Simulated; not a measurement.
Computed results, one entry a study.

```json
{"subject": "Angle-resolved view of WS2 on MoS2", "lattice_ang": [[3.159, 0.0, 0.0], [-1.5795, 2.7358, 0.0], [0.0, 0.0, 23.3615]], "atoms": [["S", 0.0, 0.0, 0.7094], ["W", 0.6667, 0.3333, 0.642], ["S", 0.0, 0.0, 0.5746], ["S", 0.0, 0.0, 0.4236], ["Mo", 0.6667, 0.3333, 0.3567], ["S", 0.0, 0.0, 0.2896]], "method": "DFT, PBE, plane-wave PAW, default files, scalar-relativistic", "program": "unnamed code", "settings_of_one_run": "cutoff 420 eV, 12×12×1 k-mesh, Fermi-Dirac occupations, smearing width 0.02 eV, photon energies (21.2, 150, 1486.7, 5950, 9251.7) eV, gaussian fwhm 0.3 eV, lorentzian fwhm at zero 0.05 eV, lorentzian slope 0.03 eV per eV, sample temperature 300 K, light linear, emission gaussian fwhm 0.3 eV, DOS method Gaussian, spectral half width 0.15 eV, supercell matrix ([1, 0, 0], [0, 1, 0], [0, 0, 1]), primitive lattice ([3.159, 0.0, 0.0], [-1.5795, 2.735774, 0.0], [0.0, 0.0, 23.361507]) Å, paw, dipole on", "cost": "3 runs, 42 s in all on 4 threads of Arm Neoverse V1, shared host (the runs of this entry)", "notes": "The program’s warnings: gradients without spin orbit and xc potential rough in thin density. Spin–orbit coupling is left out, which matters for the heavy atoms here. Semilocal Kohn–Sham gaps are too small.", "results": {"least_gap_of_the_main_run_on_its_meshes_and_path": "1.41 eV", "ionisation_potential_upper_and_lower_face": "5.56 and 5.58 eV", "strongest_listed_peak_within_13_ev_of_the_zero_at_1486p7_ev": "12.7 eV binding, mostly S 3s", "strongest_listed_peak_within_13_ev_of_the_zero_at_21p2_ev": "3.6 eV binding, led by S 3p", "w_5d_centre_of_the_filled_part": "-3.90 eV (4.9 states an atom)"}}
```

[Logs are printed without paths, hosts, clocks, repeated set-up lines and the standing remarks that a program may print on its own settings, such as how far it seeks lower states.]

[Hosts, paths, dates, database ids (printed as entryN), source tags and the programs' standing remarks are cut or masked in the printed files.]

[Maps of the electrostatic potential energy from the program leave out the sawtooth potential of an applied field or a dipole correction, so their vacuum need not be flat; work functions include it.]
